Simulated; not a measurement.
# Stack of 1T-PbBrI under germanene, shifted by two thirds of the diagonal in a perpendicular field, part 2 of 4

Wanted: the out-of-plane response of the stack of 1T-PbBrI under germanene, shifted by two thirds of the diagonal. A positive field points along +c.

Plane-wave DFT, LDA, built-in PAW (the session's first sound run).

So far. Step 2 (Relaxing the slab): The lattice constant a goes from 4.101 to 4.060 Å.

**3. Atoms held, field 0**

A sawtooth potential applies the field, turning back in the middle of the vacuum. With the dipole correction the typed value is the field outside the slab. The induced dipole is small, so the SCF threshold is tight.

The cell differs from the one that the last finished run ended in (c 43.578 → 25.724 Å).

input.yaml reads:

```yaml
crystal:
  lattice:
    - [4.0599135791, 0.0, 0.0]
    - [-2.0299567896, 3.5159882967, 0.0]
    - [0.0, 0.0, 25.7242314326]
  atoms:
    - { symbol: I, position: [0.6666666667, 0.3333333333, 0.3498646801] }
    - { symbol: Pb, position: [0.0, 0.0, 0.4312125091] }
    - { symbol: Br, position: [0.3333333333, 0.6666666667, 0.5030684721] }
    - { symbol: Ge, position: [0.3333333333, 0.6666666667, 0.6253738663] }
    - { symbol: Ge, position: [0.0, 0.0, 0.6501353199] }
kpoints:
  mp_grid: { grid: [12, 12, 1] }
  band_path:
    path: [[0, 0, 0], [0.5, 0, 0], [0.33333333, 0.33333333, 0], [0, 0, 0]]
    npoints: 16
hamiltonian:
  xc: lda
scf:
  occupations: { method: fermi_dirac, width: 0.05 }
  convergence: { dr2_threshold: 1.0e-10 }
efield:
  axis: 3
  dipole_correction: true
  ramp_position: 0.97
  ramp_width: 0.06
  amplitude: 0
output:
  dos: { projected: true, e_range: [-6, 5] }
  bader: true
  write_potential: true
  write_density: true
  volumetric_format: npy
  elf: true
```

Started as:

```
$ dft run input.yaml --threads 4 --pin off --max-ram 6144MiB --backend cpu --events-out ev --progress --plain --runs-dir out
```

Numbers of over 12 decimals in the logs are rounded to 6 here.

Output:

```text
[...]
Crystal: 5 atoms, lattice volume = 367.203 Å³
Basis set: ecut = 420 eV, 7141 PW (Γ)
Bands: 40, of which v1, the nominal top of the filled ones, is band 33 counted from 1 (32 counted from 0)
Symmetry: 6 space group operations
[...]
k-points: 19 of 144 (time reversal used)
[...]
SCF iter   1: F=—  HF=-30084.265015 eV  |F-HF|=—  |Δ(HF+E_count)|=         —  Δρ=3.30e-3  dr2=1.01e-1  ethr=1.77e-3  p=0.023 e·Å  D=1.12e-2 V/Å  ΔV_dip=-0.29 eV  dr2_dipole=3.62e-2  V_vac-E_F(+/−)=4.82/5.11 eV  ⟨swp⟩=11.0  Hψ=4046  notcnv=0
efield: sawtooth ramp at fractional position 0.9700 (set: `efield.ramp_position`, or a place that a band, a saddle search or an elastic batch's reference lends), width 0.0600; the density the first Hamiltonian is built on has a dipole p = 0.023 e·Å; the dipole correction subtracts the counter field D = 1.12e-2 V/Å, which shifts the + side's vacuum level by -0.29 eV against the − side's; the planar-averaged density in the ramp window peaks in size at 1.9e-5 e/Å³
[...]
SCF iter   2: F=—  HF=-30084.419960 eV  |F-HF|=—  |Δ(HF+E_count)|=   1.55e-1  Δρ=4.65e-3  dr2=1.43e0  ethr=1.52e-4  p=-0.159 e·Å  D=-7.83e-2 V/Å  ΔV_dip=2.02 eV  dr2_dipole=5.90e-1  V_vac-E_F(+/−)=4.93/2.92 eV  ⟨swp⟩=6.2  Hψ=2042  notcnv=0  defer=31
[...]
SCF iter  12: F=-30084.244464 eV  HF=-30084.244464 eV  |F-HF|=6.18e-11  |Δ(HF+E_count)|=  6.55e-11  Δρ=5.38e-8  dr2=1.73e-11  ethr=1.00e-12  p=-0.036 e·Å  D=-1.76e-2 V/Å  ΔV_dip=0.45 eV  dr2_dipole=5.87e-13  V_vac-E_F(+/−)=4.82/4.37 eV  ⟨swp⟩=11.8  Hψ=2653  notcnv=0
SCF 1 converged in 12 iterations: F = -30084.244464 eV  dr2 = 1.73e-11
[...]
NSCF: frozen V_eff on 49 k-points
efield: sawtooth ramp at fractional position 0.9700 (kept from the solve that this one continues, or follows in the run), width 0.0600; the density the first Hamiltonian is built on has a dipole p = -0.036 e·Å; the dipole correction subtracts the counter field D = -1.76e-2 V/Å, which shifts the + side's vacuum level by +0.45 eV against the − side's; the planar-averaged density in the ramp window peaks in size at 1.8e-5 e/Å³
[...]
SCF converged after 12 iterations
Free energy (F): -30084.244464 eV
[...]
Internal energy: -30084.242432 eV  (E = F + TS)
E sigma→0 (E₀):  -30084.243448 eV
Entropy (-TS):   -0.002032 eV (-0.406 meV/atom)
Fermi energy:    0.283228 eV
Dipole field:    D = -0.017583 V/Å  (p = -0.035681 e·Å, saw-weighted, corrected)
Work function:   Φ+ = 4.8225 eV   Φ− = 4.3702 eV
Levels:          The Fermi level and band energies are counted from a zero that moves with the ramp; work functions are not
[...]
--- Band table (eV; the first three rows and the last of 19) ---
  k-point 0: bands = [... 29 lower, -1.7229, -1.7229, -0.3230, -0.3230, 0.3971, 1.3711, 2.7122, 2.7122, ... 3 higher]
  k-point 1: bands = [... 29 lower, -1.7854, -1.6447, -1.0978, -0.4771, 1.2855, 1.6617, 2.3972, 2.7458, ... 3 higher]
  k-point 2: bands = [... 29 lower, -1.9413, -1.8662, -1.3963, -0.8321, 1.6621, 1.9711, 2.4019, 2.7955, ... 3 higher]
  k-point 18: bands = [... 29 lower, -3.5381, -3.1086, -2.2950, 0.2575, 0.3192, 1.7297, 1.8576, 3.1432, ... 3 higher]
--- Bader charges: 5 sites ---
  site symbol  charge [e]  shift [e]
     0      I     -0.4007     0.0000
     1     Pb      0.8763     0.0000
     2     Br     -0.5170     0.0000
     3     Ge      0.0395     0.0001
     4     Ge      0.0020     0.0001
  estimated error of the sums over rays = 3.0e-4 e
```

It took 43 s on 4 threads of Arm Neoverse N1, shared host; peak memory 0.97 GiB; 2.8 min of CPU time.

The column dr2 measures how far the density is from self-consistency, as an energy; F and HF (Harris–Foulkes) agree once it is small.

This step gave:

| Property | Result |
| --- | --- |
| energy at zero smearing | -30084.2434 eV |
| dipole along the normal | -0.03568 e·Å |
| gap along the path | 0.06171 eV |
| smallest direct gap along the path | 0.06171 eV |
| step between the vacuum levels | 0.4523 eV |
| ionisation energy, upper face | 4.848 eV |
| electron affinity, upper face | 4.787 eV |
| ionisation energy, lower face | 4.396 eV |
| gap, the smaller of path and mesh | 0.06171 eV |

Running mean over a fixed 2.7 Å (it still follows the layers) of the planar mean; the ramp of the sawtooth is left out. The electron's electrostatic potential energy less the Fermi level by z:

```csv
z (Å),electron's electrostatic potential energy less the Fermi level (eV)
3.5,4.37
4.0,4.37
4.5,4.37
5.0,4.37
5.5,4.36
6.0,4.32
6.5,4.14
7.0,3.43
7.5,2.22
8.0,1.01
8.5,-0.294
9.0,-1.43
9.5,-3.09
10.0,-4.43
10.5,-5.26
11.0,-5.24
11.5,-6.05
12.0,-6.48
12.5,-5.02
13.0,-2.88
13.5,-1.47
14.0,-0.299
14.5,0.528
15.0,-0.394
15.5,-2.62
16.0,-4.16
16.5,-4.48
17.0,-3.66
17.5,-1.58
18.0,1.18
18.5,3.34
19.0,4.41
19.5,4.71
20.0,4.79
20.5,4.82
21.0,4.82
21.5,4.82
22.0,4.82
22.5,4.82
```

The density of states has structure finer than the step of the table below, so its rows give means over 0.2 eV, whole bins alone (the curve runs from -6 to 2.02 eV). Peaks (eV: height): -4.73: 14.2, -3.68: 19.0, -3.38: 7.46, -2.69: 8.04, -2.53: 9.71, -1.56: 8.47, 1.44: 14.2.

Density of states against energy, zero at the Fermi level of the run, which the smearing sets inside the gap; means over each step:

energy (eV), density of states (states/eV a cell) and a bar:
```
     -5.8        0.5 ##
     -5.6        2.1 ##########
     -5.4        2.5 ############
     -5.2        2.3 ###########
     -5.0        2.7 #############
     -4.8        5.4 #########################
     -4.6        3.9 ##################
     -4.4        2.6 ############
     -4.2        2.7 #############
     -4.0        3.3 ###############
     -3.8        4.6 #####################
     -3.6        6.5 ##############################
     -3.4        4.2 ###################
     -3.2        3.4 ################
     -3.0        3.2 ###############
     -2.8        2.8 #############
     -2.6        5.2 ########################
     -2.4        4.6 #####################
     -2.2        5.1 ########################
     -2.0        2.4 ###########
     -1.8        1.3 ######
     -1.6        3.2 ###############
     -1.4        2.1 #########
     -1.2        1.8 ########
     -1.0        2.0 #########
     -0.8        1.4 ######
     -0.6        0.8 ####
     -0.4        0.4 ##
     -0.2        0.2 #
      0.0        0.0 
      0.2        0.2 #
      0.4        0.5 ##
      0.6        1.8 ########
      0.8        2.1 ##########
      1.0        2.1 #########
      1.2        3.2 ###############
      1.4        5.7 ###########################
      1.6        3.2 ###############
      1.8        4.5 #####################
```

Projected DOS per atom over height of the atomic layer and energy from the Fermi level. Layers: I Pb Br Ge Ge from below.

Values in states/eV, 22 rows by 5 columns, each cell a mean:
```
0.26 1.36 0.29 0.99 0.89
0.47 1.79 0.44 0.66 0.59
0.30 1.12 0.27 0.32 0.48
0.20 0.52 0.12 0.50 0.71
0.02 0.05 0.01 0.13 0.23
0.00 0.01 0.00 0.02 0.03
0.01 0.03 0.01 0.16 0.15
0.03 0.04 0.03 0.48 0.57
0.06 0.05 0.07 0.78 0.93
0.13 0.07 0.20 0.98 1.18
0.27 0.11 0.23 0.43 0.52
1.65 0.34 0.59 0.86 0.83
2.43 0.49 0.88 0.42 0.40
1.59 0.24 0.57 0.33 0.31
1.51 0.15 1.24 0.39 0.39
2.78 0.33 2.36 0.44 0.35
0.68 0.41 1.82 0.14 0.10
0.59 0.45 1.43 0.11 0.06
1.05 0.86 2.37 0.33 0.20
0.44 0.54 1.07 0.20 0.17
0.51 0.64 0.90 0.18 0.17
0.09 0.12 0.16 0.18 0.18
```
Columns: height of the atomic layer (Å) from 9 to 16.7 (not evenly spaced); rows upwards: energy from the Fermi level (eV) from -5.96 to 1.96.

Electronic bands along the path, in eV, zero at the Fermi level of the run, which the smearing sets inside the gap:

```csv
point,band 30,band 31,band 32,band 33,band 34,band 35,band 36,band 37
Γ,-2.01,-2.01,-0.61,-0.61,0.11,1.09,2.43,2.43
halfway,-2.41,-2.24,-1.76,-1.50,1.10,1.56,2.38,2.50
M,-2.95,-2.72,-2.10,-1.04,0.62,1.14,1.48,2.04
halfway,-3.37,-3.12,-2.57,-0.64,0.57,1.35,1.84,2.48
K,-3.82,-3.39,-2.58,-0.03,0.04,1.45,1.57,2.86
halfway,-2.94,-2.21,-2.10,-1.58,1.32,1.94,2.45,2.56
Γ,-2.01,-2.01,-0.61,-0.61,0.11,1.09,2.43,2.43
```

Valence density in the ca plane at fractional y = 0.667, with atoms of Br and Ge within 0.2 Å of it. It is the smooth field of the valence electrons, not physical close to the nuclei.

Values in e/Å³, 6 rows by 16 columns, each cell a mean:
```
 0  0  0  0  0  0  0  0  0  0  0  0  0  0  0  0
 0  0  0  0  0  0  0  0  0  0  0  0  0  0  0  0
 0  0  0  0  0  0  0  0  1  1  0  0  1  0  0  0
 0  0  0  0  0  0  0  0  1  1  0  3 14  0  0  0
 0  0  0  0  0  0  0  0  1  1  0  1  7  0  0  0
 0  0  0  0  0  0  0  0  0  0  0  0  0  0  0  0
```
Columns run along c (16.0 Å, from fractional 0.16 to 0.78 of the cell), rows up along a (4.1 Å). Atoms in or near the plane, at fractional coordinates: Br at (0.50, 0.33), Ge at (0.63, 0.33).

ELF in the ca plane at fractional y = 0.667, with atoms of Br and Ge within 0.2 Å of it. It is the smooth field of the valence electrons, not physical close to the nuclei.

Ten even steps from '0' (0.00) to '9' (0.87), each cell a mean:
```
00000000000000247888863233321222100023455555
00000000000001257888873234321000000012344555
00000000000001247888863233321122100023455555
00000000000000135778752222223677520145666654
00000000000000012455431111247999851256555554
00000000000000000111110001379868972354323443
00000000000000000000000001588203983343001333
00000000000000000000000001588202983343001333
00000000000000000011100001379758972354223443
00000000000000012344421111248999951255555553
00000000000000125677752222224788620146666654
```
Columns run along c (16.0 Å, from fractional 0.08 to 0.70 of the cell), rows up along a (4.1 Å). Atoms in or near the plane, at fractional coordinates: Br at (0.50, 0.33), Ge at (0.63, 0.33).

Electrostatic potential energy in the ca plane at fractional y = 0.667, with atoms of Br and Ge within 0.2 Å of it. With pseudopotentials it is smooth inside the atoms' cores, unlike the true potential.

Ten even steps from '0' (-42 eV) to '9' (5 eV), each cell a mean:
```
99999988888887889999999999988899999999999999
99999887888877889999999999988899999999999999
99999988888887889999999999988899999999999999
99999998999888899999999999888999999999999999
99999999999999998667899997667899999999999999
99999999999999985101699974224799999999999999
99999999999999971000389862001589999999999999
99999999999999971000389862001589999999999999
99999999999999984001589974113799999999999999
99999999999999988656899987657899999999999999
99999999999888899999999999888999999999999999
```
Columns run along c (16.0 Å, from fractional 0.25 to 0.88 of the cell; values clipped at the 3rd and 97th percentile), rows up along a (4.1 Å). Atoms in or near the plane, at fractional coordinates: Br at (0.50, 0.33), Ge at (0.63, 0.33).

The gap is 0.06 eV, with the valence edge 4.85 eV and the conduction edge 4.79 eV under the upper vacuum level. Spin-orbit coupling, left out in this run, matters for the bands of elements this heavy.

**4. Single point, field 0.1 V/Å**

Edit input.yaml of step 3 so:

```diff
@@ -26,6 +26,4 @@
   ramp_width: 0.06
-  amplitude: 0
+  amplitude: 0.1
 output:
-  dos: { projected: true, e_range: [-6, 5] }
-  bader: true
   write_potential: true
@@ -33,2 +31 @@
   volumetric_format: npy
-  elf: true
```

Output:

```text
[...]
Crystal: 5 atoms, lattice volume = 367.203 Å³
Basis set: ecut = 420 eV, 7141 PW (Γ)
Bands: 40, of which v1, the nominal top of the filled ones, is band 33 counted from 1 (32 counted from 0)
Symmetry: 6 space group operations
[...]
k-points: 19 of 144 (time reversal used)
[...]
k-point 0: bands = [... 29 lower, -1.7454, -1.7454, -0.2904, -0.2904, 0.4312, 1.3568, 2.7008, 2.7008, ... 3 higher]
  k-point 1: bands = [... 29 lower, -1.8078, -1.6523, -1.0667, -0.4444, 1.3139, 1.6536, 2.3828, 2.7343, ... 3 higher]
  k-point 2: bands = [... 29 lower, -1.9633, -1.8610, -1.3825, -0.7994, 1.6520, 2.0028, 2.3859, 2.7837, ... 3 higher]
  k-point 18: bands = [... 29 lower, -3.5247, -3.1246, -2.3102, 0.2792, 0.3574, 1.7142, 1.8550, 3.1265, ... 3 higher]
[key lines of the parts left out:]
SCF converged after 16 iterations
Free energy (F): -30084.244756 eV
Fermi energy:    0.313305 eV
Dipole field:    D = 0.020465 V/Å  (p = 0.041530 e·Å, saw-weighted, corrected)
```

The job ended after 34 s (4 threads; peak memory 0.87 GiB).

The dipole is 0.0415 e·Å, 0.0772 e·Å from its value without field, and the gap 0.078 eV.

**5. Atoms held, field -0.1 V/Å**

Edit input.yaml of step 4 so:

```diff
@@ -26,3 +26,3 @@
   ramp_width: 0.06
-  amplitude: 0.1
+  amplitude: -0.1
 output:
```

Output:

```text
[...]
Crystal: 5 atoms, lattice volume = 367.203 Å³
Basis set: ecut = 420 eV, 7141 PW (Γ)
Bands: 40, of which v1, the nominal top of the filled ones, is band 33 counted from 1 (32 counted from 0)
Symmetry: 6 space group operations
[...]
k-points: 19 of 144 (time reversal used)
[...]
k-point 0: bands = [... 29 lower, -1.7005, -1.7005, -0.3575, -0.3575, 0.3611, 1.3847, 2.7233, 2.7233, ... 3 higher]
  k-point 1: bands = [... 29 lower, -1.7633, -1.6377, -1.1300, -0.5116, 1.2541, 1.6700, 2.4100, 2.7570, ... 3 higher]
  k-point 2: bands = [... 29 lower, -1.9197, -1.8747, -1.4086, -0.8666, 1.6708, 1.9374, 2.4173, 2.8069, ... 3 higher]
  k-point 18: bands = [... 29 lower, -3.5248, -3.0920, -2.2801, 0.2339, 0.2793, 1.7448, 1.8602, 3.1594, ... 3 higher]
[key lines of the parts left out:]
SCF converged after 16 iterations
Free energy (F): -30084.251890 eV
Fermi energy:    0.251327 eV
Dipole field:    D = -0.055593 V/Å  (p = -0.112815 e·Å, saw-weighted, corrected)
```

Run time: 34 s. Hardware: 4 threads; peak memory 0.87 GiB; 2.2 min of CPU time.

The dipole is -0.113 e·Å, -0.0771 e·Å from its value without field, and the gap 0.045 eV.

**6. Single point, field 0.2 V/Å**

Edit input.yaml of step 5 so:

```diff
@@ -26,3 +26,3 @@
   ramp_width: 0.06
-  amplitude: -0.1
+  amplitude: 0.2
 output:
```

Output:

```text
[...]
Crystal: 5 atoms, lattice volume = 367.203 Å³
Basis set: ecut = 420 eV, 7141 PW (Γ)
Bands: 40, of which v1, the nominal top of the filled ones, is band 33 counted from 1 (32 counted from 0)
Symmetry: 6 space group operations
[...]
k-points: 19 of 144 (time reversal used)
[...]
k-point 0: bands = [... 29 lower, -1.7683, -1.7582, -0.2595, -0.2595, 0.4632, 1.3418, 2.6891, 2.6891, ... 3 higher]
  k-point 1: bands = [... 29 lower, -1.8305, -1.6605, -1.0368, -0.4135, 1.3390, 1.6461, 2.3668, 2.7225, ... 3 higher]
  k-point 2: bands = [... 29 lower, -1.9854, -1.8589, -1.3674, -0.7685, 1.6405, 2.0324, 2.3691, 2.7717, ... 3 higher]
  k-point 18: bands = [... 29 lower, -3.4998, -3.1396, -2.3257, 0.2991, 0.3940, 1.6982, 1.8521, 3.1092, ... 3 higher]
[key lines of the parts left out:]
SCF converged after 16 iterations
Free energy (F): -30084.252773 eV
Fermi energy:    0.341556 eV
Dipole field:    D = 0.058561 V/Å  (p = 0.118838 e·Å, saw-weighted, corrected)
```

Elapsed: 35 s, on 4 threads; peak memory 0.88 GiB.

The dipole is 0.119 e·Å, 0.155 e·Å from its value without field, and the gap 0.095 eV.

**7. Atoms held, field -0.2 V/Å**

Edit input.yaml of step 6 so:

```diff
@@ -26,3 +26,3 @@
   ramp_width: 0.06
-  amplitude: 0.2
+  amplitude: -0.2
 output:
```

Output:

```text
[...]
Crystal: 5 atoms, lattice volume = 367.203 Å³
Basis set: ecut = 420 eV, 7141 PW (Γ)
Bands: 40, of which v1, the nominal top of the filled ones, is band 33 counted from 1 (32 counted from 0)
Symmetry: 6 space group operations
[...]
k-points: 19 of 144 (time reversal used)
[...]
k-point 0: bands = [... 29 lower, -1.6785, -1.6785, -0.3938, -0.3938, 0.3231, 1.3976, 2.7341, 2.7341, ... 3 higher]
  k-point 1: bands = [... 29 lower, -1.7414, -1.6316, -1.1631, -0.5478, 1.2199, 1.6783, 2.4213, 2.7678, ... 3 higher]
  k-point 2: bands = [... 29 lower, -1.8983, -1.8869, -1.4192, -0.9029, 1.6780, 1.9019, 2.4321, 2.8180, ... 3 higher]
  k-point 18: bands = [... 29 lower, -3.5119, -3.0750, -2.2657, 0.2085, 0.2377, 1.7594, 1.8625, 3.1752, ... 3 higher]
[key lines of the parts left out:]
SCF converged after 15 iterations
Free energy (F): -30084.267027 eV
Fermi energy:    0.217569 eV
Dipole field:    D = -0.093582 V/Å  (p = -0.189906 e·Å, saw-weighted, corrected)
```

Wall time 33 s (4 threads); peak memory 0.87 GiB.

The dipole is -0.190 e·Å, -0.154 e·Å from its value without field.

**8. Single point, field 0.35 V/Å**

Edit input.yaml of step 7 so:

```diff
@@ -26,4 +26,6 @@
   ramp_width: 0.06
-  amplitude: -0.2
+  amplitude: 0.35
 output:
+  dos: { projected: true, e_range: [-6, 5] }
+  bader: true
   write_potential: true
@@ -31 +33,2 @@
   volumetric_format: npy
+  elf: true
```

Output:

```text
[...]
Crystal: 5 atoms, lattice volume = 367.203 Å³
Basis set: ecut = 420 eV, 7141 PW (Γ)
Bands: 40, of which v1, the nominal top of the filled ones, is band 33 counted from 1 (32 counted from 0)
Symmetry: 6 space group operations
[...]
k-points: 19 of 144 (time reversal used)
[...]
k-point 18: bands = [... 29 lower, -3.4689, -3.1596, -2.3498, 0.3256, 0.4458, 1.6733, 1.8473, 3.0824, ... 3 higher]
--- Bader charges: 5 sites ---
  site symbol  charge [e]  shift [e]
     0      I     -0.4216     0.0000
     1     Pb      0.8734     0.0000
     2     Br     -0.5135     0.0000
     3     Ge      0.0352     0.0001
     4     Ge      0.0265     0.0001
  estimated error of the sums over rays = 3.0e-4 e
[key lines of the parts left out:]
SCF converged after 17 iterations
Free energy (F): -30084.279307 eV
Fermi energy:    0.380512 eV
Dipole field:    D = 0.115798 V/Å  (p = 0.234988 e·Å, saw-weighted, corrected)
```

Elapsed: 47 s, on 4 threads; peak memory 0.96 GiB; 3.1 min of CPU time.

The dipole is 0.235 e·Å, 0.271 e·Å from its value without field, and the gap 0.120 eV.

**9. Response, atoms held**

This step: plane-wave DFT, LDA, built-in PAW; response to a field along the normal, atoms held.

The dipoles give the slope, and the difference of two potentials shows where the field is screened.

This step gave:

```yaml
equivalent_conductor_thickness_p_eps_0ae: 9.783 Å
distance_between_the_outer_atoms: 7.724 Å
```

Dipole of the cell against applied field:

```csv
applied field (V/Å),dipole of the cell (e·Å)
-0.200,-0.190
-0.100,-0.113
0.000,-0.0357
0.100,0.0415
0.200,0.119
0.350,0.235
```

Local field over the applied field, running mean. From the potentials at -0.1 and 0.1 V/Å; running mean over 2.5 Å. Table of local field over applied field by z:

```csv
z (Å),local field over applied field
4.5,0.999
5.0,0.996
5.5,0.986
6.0,0.960
6.5,0.896
7.0,0.776
7.5,0.611
8.0,0.431
8.5,0.264
9.0,0.139
9.5,0.0789
10.0,0.0617
10.5,0.0566
11.0,0.0514
11.5,0.0451
12.0,0.0372
12.5,0.0441
13.0,0.0781
13.5,0.119
14.0,0.139
14.5,0.133
15.0,0.117
15.5,0.0865
16.0,0.0483
16.5,0.0578
17.0,0.149
17.5,0.292
18.0,0.461
18.5,0.648
19.0,0.812
19.5,0.914
20.0,0.966
20.5,0.987
21.0,0.996
21.5,0.999
```

Electrons, planar mean, per unit field. The induced electron density by z:

```csv
z (Å),induced electron density (e/Å³ per V/Å)
4.5,5.4e-6
5.0,1.8e-5
5.5,5.9e-5
6.0,1.8e-4
6.5,5.4e-4
7.0,0.00137
7.5,0.00278
8.0,0.00346
8.5,0.00166
9.0,6.6e-4
9.5,-6.1e-6
10.0,-5.9e-4
10.5,-1.6e-4
11.0,5.5e-4
11.5,4.9e-4
12.0,-5.4e-5
12.5,-3.2e-4
13.0,-3.2e-4
13.5,-9.7e-4
14.0,-8.2e-4
14.5,4.6e-4
15.0,0.00146
15.5,6.7e-4
16.0,-7.3e-4
16.5,3.5e-4
17.0,-2.6e-5
17.5,-0.00314
18.0,-0.00355
18.5,-0.00223
19.0,-0.00108
19.5,-4.5e-4
20.0,-1.6e-4
20.5,-5.7e-5
21.0,-1.9e-5
21.5,-5.9e-6
```

The smaller of the gaps on the path and on the k-mesh, counted as 0 under 0.03 eV. Gap against applied field:

```csv
applied field (V/Å),gap (eV)
-0.200,0
-0.100,0.0454
0.000,0.0617
0.100,0.0782
0.200,0.0949
0.350,0.120
```

By hand: between -0.1 and 0.1 V/Å the dipole changes by 0.1543 e·Å, a slope of 0.7717 e·Å²/V. A perfect conductor of thickness t has p = ε₀AEt, so t = 180.95 × 0.7717 / 14.275 = 9.78 Å (e/ε₀ = 180.95 V·Å, A in Å²).

The induced dipole is that of a conductor 9.78 Å thick.

(Continued in part 3 of 4.)

[Logs are printed without paths, hosts, clocks, repeated set-up lines and the standing remarks that a program may print on its own settings, such as how far it seeks lower states.]

[Hosts, paths, dates, database ids (printed as entryN), source tags and the programs' standing remarks are cut or masked in the printed files.]

[Maps of the electrostatic potential energy from the program leave out the sawtooth potential of an applied field or a dipole correction, so their vacuum need not be flat; planar profiles and work functions include it.]
